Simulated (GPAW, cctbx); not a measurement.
## Ca3GeN: what bonding does to one electron reflection, worked out

Ca3GeN, Pm-3m (no. 221), a = 4.8232 Å, b = 4.8232 Å, c = 4.8232 Å, α = 90.00°, β = 90.00°, γ = 90.00°.

| atom | mult. | x | y | z |
| --- | --- | --- | --- | --- |
| Ge1 | 1 | 0 | 0 | 0 |
| Ca1 | 3 | 0 | 1/2 | 1/2 |
| N1 | 1 | 1/2 | 1/2 | 1/2 |

The structure was built from the perovskite structure type, with a starting volume within about 10 % of a database entry's, and then relaxed; it need not be the stable form.

A DFT run (GPAW, PBE, 550 eV, 5×5×5 k-points, Fermi–Dirac width 0.1 eV) gives the static X-ray structure factor of 010 as 5.614 e for the conventional cell; superposed free atoms give 6.045 e. **Problem.** Find the Fourier component V of the crystal potential and the two-beam extinction distance at 300 kV in both cases.

## 1. Geometry

The cell volume is Ω = 112.20 Å³ and d(010) = 4.8232 Å, so g = 1/d = 0.2073 Å⁻¹.

## 2. The nuclei

Electrons feel nuclei as well as electrons, so the nuclear charges are summed with the same phases.

Phase sums Σ exp(2πi h·x), turned so that the total is real and positive: Ge +1.000, Ca -1.000, N -1.000. Then F_Z = 32 × (+1.000) + 20 × (-1.000) + 7 × (-1.000) = 5.00 e. The electron term has the same sign for this reflection.

## 3. Mott–Bethe

Poisson's equation, term by term, gives V = (e/4πε₀)(F_Z − F)/(πΩg²), with e/4πε₀ = 14.3996 V Å.

The prefactor is 14.3996 × 4.8232²/(π × 112.20) = 0.95033 V per electron. Free atoms: (5.00 − 6.045) × 0.95033 = -0.993 V. Crystal: (5.00 − 5.614) × 0.95033 = -0.584 V. F changes by -7.13 % and V by -41.2 %: the same 0.43 e is measured against F_Z − F = -1.0 e in place of F = 6.0 e.

## 4. Extinction distance

In the two-beam case ξ = 1/(λU) with U = 2γm₀eV/h², that is ξ = 150.41 V Å²/(γλV).

At 300 kV, λ = 0.01969 Å and γ = 1.5871. Free atoms: ξ = 4847 Å. Crystal: ξ = 8250 Å. The thickness fringes go as sin²(πt/ξ), so the two patterns slip by a quarter of a period when t|1/ξ₁ − 1/ξ₀| = 1/4, at t ≈ 294 nm. Thermal motion, absorption and many-beam coupling, left out here, change a real pattern.

## 5. Answer

V(010) is -0.58 V against -0.99 V, and ξ is 8250 against 4847 Å. Limits: static atoms, two beams.

Measured cost of the runs behind these results (Ca3GeN), on shared hosts:

| program | run | level | atoms | k-mesh | cutoff | hardware | wall time |
| --- | --- | --- | --- | --- | --- | --- | --- |
| GPAW | relaxation | PBE | 5 | 4×4×4 | 900 eV | 4 MPI ranks of Arm Neoverse V2 | 25 s |
| GPAW | SCF and density | PBE | 5 | 5×5×5 | 550 eV | 4 MPI ranks of Arm Neoverse V2 | 7.6 s |
| cctbx | structure factors | – | – | – | – | 1 thread of Arm Neoverse V2 | 0.24 s |

Each time is that of one step. Some steps read the files of earlier runs, which need not all be listed here.
